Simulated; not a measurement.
# LaYN2 (built on the sites of a database entry of LaN): phonon inputs changed, part 2 of 2

Wanted: the effect of changed and faulty phonon settings on LaYN2 (built on the sites of a database entry of LaN).

DFT PBEsol, scalar-relativistic, plane waves, PAW.

So far. Step 2 (Modes at Γ): Before it was imposed, the acoustic sum rule was missed by 2.3e-4 eV/Å² and the charge sum rule by 0.0020 e. Small misses are needed for a sound result but don't prove that mesh and cutoff are converged. The lowest optical mode is real, 174 cm⁻¹.

The structure was built from a prototype and need not be the compound's stable phase.

## 3. The dispersion

Stability and thermal properties need the whole zone. Linear response on a 2×2×2 q mesh gives force constants as far as a supercell of that size would, and the tensors from the zone-centre run are typed in so that the long-range dipole term is interpolated apart.

input.yaml

```yaml
crystal:
  lattice:
    - [4.314313782, 0.0, 0.0]
    - [0.0, 4.314313782, 0.0]
    - [0.0, 0.0, 3.5512200947]
  atoms:
    - { symbol: La, position: [0.5, 0.0, 0.2797470741] }
    - { symbol: "Y", position: [0.0, 0.5, 0.7628657934] }
    - { symbol: "N", position: [0.5, 0.5, -0.0213064337] }
    - { symbol: "N", position: [0.0, 0.0, -0.0213064337] }
kpoints:
  mp_grid: { grid: [6, 6, 6] }
hamiltonian:
  xc: pbesol
scf:
  occupations: { method: fixed }
output:
  eigenvalues: true
phonons:
  method: dfpt
  qmesh: [2, 2, 2]
  temperatures: { t_max: 1000, t_step: 50 }
  qpath:
    path:
      - [[0.0, 0.0, 0.0], [0.0, 0.5, 0.0], [0.5, 0.5, 0.0], [0.0, 0.0, 0.0], [0.0, 0.0, 0.5], [0.0, 0.5, 0.5], [0.5, 0.5, 0.5], [0.0, 0.0, 0.5]]
      - [[0.0, 0.5, 0.0], [0.0, 0.5, 0.5]]
      - [[0.5, 0.5, 0.0], [0.5, 0.5, 0.5]]
    npoints: 10
  non_analytic_term:
    high_frequency_dielectric_tensor: [[11.5581, 0.0, 0.0], [0.0, 11.5581, 0.0], [0.0, 0.0, 7.4669]]
    born_effective_charges:
      - { species: La, tensor: [[4.3888, 0.0, 0.0], [0.0, 4.3888, 0.0], [0.0, 0.0, 2.7959]] }
      - { species: "Y", tensor: [[4.9205, 0.0, 0.0], [0.0, 4.9205, 0.0], [0.0, 0.0, 2.0368]] }
      - { species: "N", tensor: [[-4.6262, 0.0, 0.0], [0.0, -4.6831, 0.0], [0.0, 0.0, -2.4164]] }
      - { species: "N", tensor: [[-4.6831, 0.0, 0.0], [0.0, -4.6262, 0.0], [0.0, 0.0, -2.4164]] }
    source: "zone-centre run at this cell"
```

Command:

```bash
$ dft run input.yaml --threads 8 --pin off --max-ram 14336MiB --backend cpu --events-out ev --progress --plain --runs-dir out
```

Numbers of over 12 decimals in the logs are rounded to 6 here.

What it wrote:

```text
Warning: phonons: the dynamical matrix that this run interpolates holds no multipole term above the dipole-dipole one, and a site of this crystal is no centre of inversion, so its interpolated transverse optical and acoustic branches and sound speeds can stay off near Gamma, and the density of states and the thermodynamics with them. What a run solves at a wave vector of phonons.qpoints, Gamma apart, where the deck admits one, is free of this, and under fd what a larger phonons.supercell samples
[...]
Crystal: 4 atoms, lattice volume = 66.100 Å³
Basis set: ecut = 420 eV, 1283 PW (Γ), exchange–correlation on 60×60×48 points (8 copies of the dense FFT grid, shifted against one another)
Bands: 20, of which v1, the nominal top of the filled ones, is band 16 counted from 1 (15 counted from 0)
Symmetry: 8 space group operations
k-points: 40 of 216 (time reversal used)
[...]
SCF iter   1: F=—  HF=-10718.523408 eV  |F-HF|=—  |Δ(HF+E_count)|=         —  Δρ=1.21e-2  dr2=1.07e-1  ethr=1.77e-3  ⟨swp⟩=4.3  Hψ=3071  notcnv=0  defer=59
[...]
SCF iter   9: F=-10718.502866 eV  HF=-10718.502866 eV  |F-HF|=3.64e-12  |Δ(HF+E_count)|=  2.55e-11  Δρ=7.08e-8  dr2=3.19e-12  ethr=1.00e-12  ⟨swp⟩=9.4  Hψ=4676  notcnv=0
SCF 1 converged in 9 iterations: F = -10718.502866 eV  dr2 = 3.19e-12
[...]
NSCF: frozen V_eff on 40 k-points
[...]
DFPT response loops at q = (0, 0, 0) (fractional): preconditioner auto → Resta (q_TF=auto, 2.418 Å⁻¹)  ε∞=7.6 (no band partly filled); β = 1.00, the filter's whole step (`scf.mixing.beta` (0.50) is not read by the response loops at its default; to damp them type it under 1.00, their step now; it binds the ground state too); Broyden in place of MSR1
[...]
SCF converged after 9 iterations
Free energy (F): -10718.502866 eV
[...]
Internal energy: -10718.502866 eV  (E = F + TS)
E sigma→0 (E₀):  -10718.502866 eV
Fermi energy:    12.013547 eV
[...]
--- Band table (eV; the first three rows and the last of 40) ---
  k-point 0: bands = [... 12 lower, 10.4481, 10.9162, 11.8048, 11.8048, 13.2181, 13.5587, 15.2424, 15.3775]
  k-point 1: bands = [... 12 lower, 10.1852, 10.2676, 11.5020, 11.5020, 13.6959, 13.7697, 15.4825, 15.7655]
  k-point 2: bands = [... 12 lower, 9.6896, 9.6896, 10.9928, 10.9928, 14.3092, 15.0041, 16.1071, 16.1580]
  k-point 39: bands = [... 12 lower, 10.3457, 10.4424, 10.4825, 10.9445, 13.6679, 15.1786, 15.1786, 15.8434]
--- Phonons (Γ-DFPT): 7 representative perturbations + reference (Σ response iterations 21) ---
  ASR residual: 1.760e-5 → 0.000e0 eV/Å²; symmetrization residual: 1.713e-6 eV/Å²
  ASR residual per site (eV/Å²): 1.56e-5 1.15e-5 1.76e-5 1.76e-5
[...]
--- Phonons (arbitrary-q DFPT): 6 irreducible q on the 2×2×2 mesh ---
  q = [0.0000, 0.0000, 0.0000] (star 1, of the zone-centre solve; hermiticity 3.65e-7, symmetrization 2.20e-13): -0.00 -0.00 0.00 174.36 186.75 186.75 200.25 314.49 314.49 353.96 474.10 474.10
  q = [0.0000, 0.0000, -0.5000] (star 1, 7 solved perturbations in 400 linear systems a pass and spin channel, the states on 64 of 216 k-point pairs; hermiticity 5.10e-5, symmetrization 4.43e-5): 65.25 65.25 113.06 140.05 140.05 222.42 322.26 346.49 346.49 479.42 479.42 492.17
  q = [0.0000, -0.5000, 0.0000] (star 2, 12 solved perturbations on 64 of 216 k-point pairs; hermiticity 1.30e-7, symmetrization 4.07e-14): 35.67 39.79 127.33 159.16 178.53 185.93 266.74 276.91 388.93 421.80 541.14 572.64
[...]
sum rule: each row above includes the acoustic sum rule's correction from the zone centre's row sums; it moved no ω² by more than (0.58 cm⁻¹)²
  mesh force constants: q→R imaginary residual 0.00e0; ASR residual 1.760e-5 → 0.000e0 eV/Å²; symmetrization residual 5.329e-15 eV/Å²
  interpolated dispersion: 94 rows × 12 modes
  density of states and harmonic sums: on the 14×14×18 q-mesh, interpolated from the force constants of a 2×2×2 supercell (with the dipole–dipole term of supplied tensors)
  largest difference from the sums on the solved wave vectors: F 3.52e-2 eV, S 5.54e-5 and C_V 1.95e-5 eV/K
  zero-point energy: 0.203644 eV/cell   skipped modes (ω ≤ 0): 153, of them read as no rigid motion or as one in doubt: 150 (3.940e-1 modes/cell left out, lowest -91.99 cm⁻¹)   left out of the sums: 3.29e-2 of the cell's modes: C_V's classical limit lies that fraction below 3 k_B per atom; for a crystal, a wire or a layer, F and S can be off by more, and a phonons.interpolated_qmesh denser along its periods is the remedy for the sampling
```

Wall time 66 s (8 threads of Arm Neoverse V1, shared host); peak memory 0.68 GiB; 8.2 min of CPU time.

Numbers from this step:

```
sum-rule residual before enforcement                    : 1.76e-5 eV/Å²
lowest frequency on the path                            : -91.99 cm⁻¹
highest frequency on the path or at a solved wavevector : 616.8 cm⁻¹
lowest mode on the q mesh (acoustic modes at Γ apart)   : -91.99 cm⁻¹
```

Frequencies (cm⁻¹) solved at each irreducible wavevector; negative means imaginary. Frequencies by wavevector, by row:

```tsv
q in reciprocal lattice units	star	mode 1	mode 2	mode 3	mode 4	mode 10	mode 11	mode 12
0 0 0	1	0	0	0	174.4	354	474.1	474.1
0 0 -0.5	1	65.2	65.2	113.1	140.1	479.4	479.4	492.2
0 -0.5 0	2	35.7	39.8	127.3	159.2	421.8	541.1	572.6
0 -0.5 -0.5	2	99.5	105.3	112	141.7	424.9	480.8	547.2
-0.5 -0.5 0	1	-92	-92	119.5	146.8	377.2	587.4	616.8
-0.5 -0.5 -0.5	1	141.5	141.5	179	200.7	370.7	542	608.1
```

Symmetry leaves 6 wavevectors to solve. The lowest mode among them, the acoustic zeros apart, lies at q = (-0.5, -0.5, 0) and is imaginary, 92.0i cm⁻¹, so the energy falls along it.

## 4. Test: a supercell key

The change under test: a supercell key. Against the base run the input also has no typed dielectric and Born tensors, no q mesh and a cap on SCF iterations.

input.yaml, the sections that differ from step 3:

```yaml
scf:
  occupations: { method: fixed }
  max_iter: 50
phonons:
  method: dfpt
  supercell: [2, 2, 2]
# crystal, kpoints, hamiltonian, output: as in step 3
```

What it wrote:

```text
Error: invalid value for `phonons.supercell`: set with method: dfpt — a finite-displacement knob: the key is read under method: fd alone, which displaces atoms in that supercell; dfpt displaces nothing. How far the force constants reach is set under fd by supercell's repeats or qmesh's divisions, and under dfpt by the divisions of qmesh, the mesh of wave vectors that it solves, the costly one; without qmesh dfpt forms no density of states and no thermodynamic sums. Remove supercell
```

It took 0.03 s on 8 threads; peak memory 0.031 GiB.

The input was rejected at the start.

The program's message: “Error: invalid value for `phonons.supercell`: set with method: dfpt — a finite-displacement knob: the key is read under method: fd alone, which displaces atoms in that supercell; dfpt displaces nothin …”

The fault put into the input: a supercell asked of linear response.

## 5. Test: response accuracy high

The change under test: response accuracy high. The key sets when the response loops end. Against the base run the input also has its own field response in place of the typed tensors.

input.yaml, the sections that differ from step 4:

```yaml
scf:
  occupations: { method: fixed }
phonons:
  method: dfpt
  dielectric: true
  rigid_motions: translations
  qmesh: [2, 2, 2]
  temperatures: { t_max: 1000, t_step: 50 }
  qpath:
    path:
      - [[0.0, 0.0, 0.0], [0.0, 0.5, 0.0], [0.5, 0.5, 0.0], [0.0, 0.0, 0.0], [0.0, 0.0, 0.5], [0.0, 0.5, 0.5], [0.5, 0.5, 0.5], [0.0, 0.0, 0.5]]
      - [[0.0, 0.5, 0.0], [0.0, 0.5, 0.5]]
      - [[0.5, 0.5, 0.0], [0.5, 0.5, 0.5]]
    npoints: 10
  response_accuracy: high
# crystal, kpoints, hamiltonian, output: as in step 4
```

What it wrote:

```text
[...]
Crystal: 4 atoms, lattice volume = 66.100 Å³
Basis set: ecut = 420 eV, 1283 PW (Γ), exchange–correlation on 60×60×48 points (8 copies of the dense FFT grid, shifted against one another)
Bands: 20, of which v1, the nominal top of the filled ones, is band 16 counted from 1 (15 counted from 0)
Symmetry: 8 space group operations
k-points: 112 of 216 (irreducible under 1 space group operation, time reversal used)
[...]
SCF iter   1: F=—  HF=-10718.523524 eV  |F-HF|=—  |Δ(HF+E_count)|=         —  Δρ=1.21e-2  dr2=1.07e-1  ethr=1.77e-3  ⟨swp⟩=4.2  Hψ=8627  notcnv=0  defer=182
[...]
SCF iter   8: F=-10718.502866 eV  HF=-10718.502866 eV  |F-HF|=2.36e-11  |Δ(HF+E_count)|=  7.60e-10  Δρ=3.39e-7  dr2=4.93e-11  ethr=1.00e-12  ⟨swp⟩=10.6  Hψ=14991  notcnv=0
SCF 1 converged in 8 iterations: F = -10718.502866 eV  dr2 = 4.93e-11
[...]
Bands: 17, of which v1, the nominal top of the filled ones, is band 16 counted from 1 (15 counted from 0)
k-points: 18 of 216 (time reversal used)
[...]
Eigensolver: Dense (18 Hₖ)
SCF iter   1: F=—  HF=-10718.503782 eV  |F-HF|=—  |Δ(HF+E_count)|=         —  Δρ=2.57e-4  dr2=6.50e-6  ethr=1.00e-1
[...]
SCF iter   4: F=-10718.503789 eV  HF=-10718.503789 eV  |F-HF|=2.19e-9  |Δ(HF+E_count)|=   7.81e-8  Δρ=3.45e-6  dr2=3.85e-9  ethr=2.14e-9
SCF 1 converged in 4 iterations: F = -10718.503789 eV  dr2 = 3.85e-9
[...]
SCF converged after 8 iterations
Free energy (F): -10718.502866 eV
[...]
Internal energy: -10718.502866 eV  (E = F + TS)
E sigma→0 (E₀):  -10718.502866 eV
Fermi energy:    12.013546 eV
[...]
--- Band table (eV; the first three rows and the last of 112) ---
  k-point 0: bands = [... 12 lower, 10.4481, 10.9162, 11.8048, 11.8048, 13.2181, 13.5587, 15.2424, 15.3775]
  k-point 1: bands = [... 12 lower, 10.1852, 10.2676, 11.5020, 11.5020, 13.6959, 13.7697, 15.4825, 15.7655]
  k-point 2: bands = [... 12 lower, 9.6896, 9.6896, 10.9928, 10.9928, 14.3092, 15.0041, 16.1071, 16.1580]
  k-point 111: bands = [... 12 lower, 10.3457, 10.4424, 10.4825, 10.9445, 13.6679, 15.1786, 15.1786, 15.8434]
[...]
ASR residual: 2.283e-4 → 0.000e0 eV/Å²; symmetrization residual: 1.961e-8 eV/Å²
  ASR residual per site (eV/Å²): 1.18e-4 2.28e-4 4.31e-5 4.31e-5
[...]
ε∞ (high-frequency dielectric tensor):
       11.562498     0.000000    -0.000000
        0.000000    11.562498     0.000000
       -0.000000     0.000000     7.468006
  ε⁰ (static dielectric tensor: ions relaxed, cell fixed):
       37.784748    -0.000000    -0.000000
       -0.000000    37.784748     0.000000
       -0.000000     0.000000    13.073525
  ε⁰ − ε∞ (ionic part):
       26.222250    -0.000000    -0.000000
       -0.000000    26.222250     0.000000
       -0.000000     0.000000     5.605518
[...]
Born effective charges Z* (e; rows j = field, columns β = displacement):
    site 0:
         4.38842    0.00000   -0.00000
         0.00000    4.38842    0.00000
        -0.00000    0.00000    2.79483
    site 1:
         4.92061    0.00000   -0.00000
         0.00000    4.92061    0.00000
        -0.00000    0.00000    2.03387
    site 2:
        -4.62789    0.00000    0.00000
         0.00000   -4.68115    0.00000
         0.00000    0.00000   -2.41435
    site 3:
        -4.68115    0.00000   -0.00000
         0.00000   -4.62789    0.00000
        -0.00000    0.00000   -2.41435
  Z* charge neutrality: 1.053e-2 e pre-enforcement
  solved inside a basis spanned on kpoints, on 6×6×6 k-points, its susceptibility summed on 12×12×14: ε∞ is read to err by 4.5e-2, Z* by 2.3e-2 e (field_mesh: kpoints solves on kpoints); Z* is corrected for what the basis lacks
  optical modes at Γ without the LO–TO term, one row a degenerate level:
      ω (cm⁻¹)  modes    IR ((D/Å)²/amu)
        174.36      1             0.0615
        186.75      2             0.1073
        200.25      1             0.0000
        314.49      2           159.5436
        353.96      1            21.5114
        474.10      2             2.0508
  optical modes at Γ + LO–TO along q̂ = [1.0000, 0.0000, 0.0000]:
      ω (cm⁻¹)  modes    IR ((D/Å)²/amu)
        174.36      1             0.0615
        186.75      1             0.0537
        186.84      1             0.0027
        200.25      1             0.0000
        314.49      1            79.7718
        353.96      1            21.5114
        470.40      1             1.4344
        474.10      1             1.0254
        572.70      1            79.4138
  optical modes at Γ + LO–TO along q̂ = [0.0000, 1.0000, 0.0000]:
      ω (cm⁻¹)  modes    IR ((D/Å)²/amu)
        174.36      1             0.0615
        186.75      1             0.0537
        186.84      1             0.0027
        200.25      1             0.0000
        314.49      1            79.7718
        353.96      1            21.5114
        470.40      1             1.4344
        474.10      1             1.0254
        572.70      1            79.4138
  optical modes at Γ + LO–TO along q̂ = [0.0000, 0.0000, 1.0000]:
      ω (cm⁻¹)  modes    IR ((D/Å)²/amu)
        174.74      1             0.0157
        186.75      2             0.1073
        200.25      1             0.0000
        314.49      2           159.5436
        467.29      1            21.5572
        474.10      2             2.0508
--- Phonons (arbitrary-q DFPT): 6 irreducible q on the 2×2×2 mesh ---
[...]
interpolated dispersion: 94 rows × 12 modes
[...]
```

The job ended after 1.8 min (8 threads; peak memory 1 GiB).

Numbers from this step:

```
sum-rule residual before enforcement           : 2.28e-4 eV/Å²
miss of the charge sum rule                    : 0.01053 e
estimated error of the dielectric tensor       : 0.04503
estimated error of the Born charges            : 0.02300 e
mean high-frequency dielectric constant        : 10.20
largest Born charge (third of the trace)       : 3.958 e
top of the zone-centre spectrum with the field : 572.7 cm⁻¹
```

Frequencies (cm⁻¹) solved at each irreducible wavevector; negative means imaginary. Frequencies by wavevector, by row:

(Unchanged from step 3.)

Without the LO-TO term. Patterns of degenerate modes are one choice out of their space. Modes at Γ, with each element's share of the kinetic energy:

```tsv
mode	frequency (cm⁻¹)	symmetry	La %	Y %	N %
1	0.0	acoustic	54	35	11
2	0.0	acoustic	54	35	11
3	0.0	acoustic	54	35	11
4	174.4	A1	41	58	0
5	186.8	E	42	56	1
6	186.8	E	42	56	1
7	200.2	B1	0	0	100
8	314.5	E	3	9	88
9	314.5	E	3	9	88
10	354.0	A1	4	7	89
11	474.1	E	0	0	100
12	474.1	E	0	0	100
```

With response accuracy high the modes on the same q mesh, paired by rank, move by less than 0.1 cm⁻¹.

The log warns of the k mesh: “the force constants stand on the 6×6×6 k-mesh, whose period is 10.76 times the interband length at k = (0.0000, 0.0000, 0.0000), direct gap 1.413 eV, under 14: take them and everything formed from them as unconverged”.

## 6. Results

| Property | Result |
| --- | --- |
| highest optical mode at the zone centre (no LO-TO term), base | 474 cm⁻¹ |
| lowest optical zone-centre mode, base | 174 cm⁻¹ |
| highest optical mode at the zone centre (no LO-TO term), response accuracy high | 474 cm⁻¹ |
| lowest optical zone-centre mode, response accuracy high | 174 cm⁻¹ |

What this shows: With a supercell key the run was refused at the start: a supercell asked of linear response. With response accuracy high the modes on the same q mesh, paired by rank, move by less than 0.1 cm⁻¹. The base run itself has imaginary modes: it ran to its end, but the structure is not a minimum. With the field response the log warns that the k mesh is coarse for the force constants too, so the frequencies may not be converged. The q mesh stands for a supercell only 7.1 Å across, so branches between the solved wavevectors are rough. The program warns that the interpolation holds no quadrupole term, so branches close to Γ can be off in this crystal. Spin-orbit coupling is left out, which can matter for the heavy elements here. The starting cell was built on a prototype and not taken from a measurement, so the phase need not exist. These are harmonic frequencies at zero temperature: anharmonic shifts, linewidths and thermal expansion are left out.

[Logs are printed without paths, hosts, clocks, repeated set-up lines and the standing remarks that a program may print on its own settings, such as how far it seeks lower states.]

[Hosts, paths, dates, database ids (printed as entryN), source tags and the programs' standing remarks are cut or masked in the printed files.]
